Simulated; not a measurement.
# BaMg2AsP (built on the sites of a database entry of BaMg2P2): vibrational entropy S against temperature, fitted and tested on a withheld row

System: BaMg2AsP (built on the sites of a database entry of BaMg2P2), 1 Ba, 2 Mg, 1 As and 1 P in the cell, space group P3m1. Cell as run: a = 4.403, b = 4.403, c = 7.576 Å, angles 90.0, 90.0, 120.0°, 5 atoms. From the study “BaMg2AsP (built on the sites of a database entry of BaMg2P2): phonons and vibrational spectra”.

Method: DFT PBEsol, scalar-relativistic, plane waves, PAW. Settings shared by all rows: cutoff 420 eV, 6×6×4 k-mesh, 3×3×2 q-mesh, fixed occupations. The program's warnings: phonon interpolation lacks quadrupole term. Without the field, the optical modes at Γ span 94 to 292 cm⁻¹. With the macroscopic field of the longitudinal modes the top of the zone-centre spectrum lies at 333 cm⁻¹, against 292 cm⁻¹ without it. Spin-orbit coupling is left out, which can matter for the heavy elements here. The starting cell was built on a prototype and not taken from a measurement, so the phase need not exist. These are harmonic frequencies at zero temperature: anharmonic shifts, linewidths and thermal expansion are left out.

Harmonic thermodynamic functions per atom, from the density of states. Interpolated from a 3×3×2 q mesh.

Computed values, one withheld:

```csv
temperature (K),vibrational entropy S (J/mol-atom/K)
0,0.00
50,3.19
100,10.45
200,23.18
300,32.24
400,39.02
500,44.40
600,48.85
700,52.63
800,55.92
900,58.84
1000,?
```

**Question.** What vibrational entropy S should the row at temperature = 1000 K hold? Fit a suitable law to the other rows.

**Law.** At high temperature the harmonic entropy is S = 3R [ln(T/θ₀) + 1] + b/T², with kθ₀ the geometric mean of ħω, so S − 3R ln T is a straight line in 1/T² (3R = 24.943 J/(mol K), T in K). Only rows from 300 K up are used. In symbols, S − 3R ln T = c0 + c1 (10⁴/T²), with vibrational entropy S in J/mol-atom/K.

**Fit.** Least squares on 7 rows: the means are 0.0413953 for 10⁴/T² and -110.602 for S − 3R ln T; the sums about the means are Sxx = 0.00744136 and Sxy = 0.0609037. So c1 = Sxy/Sxx = 8.1845 and c0 = -110.602 − c1 × 0.0413953 = -110.94.

```csv
temperature (K),10⁴/T²,S − 3R ln T,computed,fit,computed − fit
300,0.11111,-110.0317,32.24,32.241,-0.001
400,0.0625,-110.4275,39.02,39.019,0.001
500,0.04,-110.6135,44.40,44.401,-0.001
600,0.027778,-110.7112,48.85,48.849,0.001
700,0.020408,-110.7762,52.63,52.633,-0.003
800,0.015625,-110.8169,55.92,55.925,-0.005
900,0.012346,-110.8349,58.84,58.836,0.004
```

The intercept is 3R (1 − ln θ₀), so θ₀ = exp(1 − c0/3R) = 232 K, or 161 cm⁻¹.

**Prediction.** At temperature = 1000 K, 10⁴/T² = 0.01, the fit gives S − 3R ln T = -110.8582, so the law predicts 61.445 J/mol-atom/K. The computed value is 61.44 J/mol-atom/K, within one unit of its last digit of the prediction. The row lies beyond the fitted rows, so this is an extrapolation.

Run time: 3.4 min on 8 threads of Intel Xeon Platinum 8559C (Emerald Rapids), shared host (DFPT phonons, PBEsol, BaMg2AsP, 5 atoms, k-mesh 6×6×4, cutoff 420 eV, q-mesh 3×3×2).

[Logs are printed without paths, hosts, clocks, repeated set-up lines and the standing remarks that a program may print on its own settings, such as how far it seeks lower states.]

[Hosts, paths, dates, database ids (printed as entryN), source tags and the programs' standing remarks are cut or masked in the printed files.]
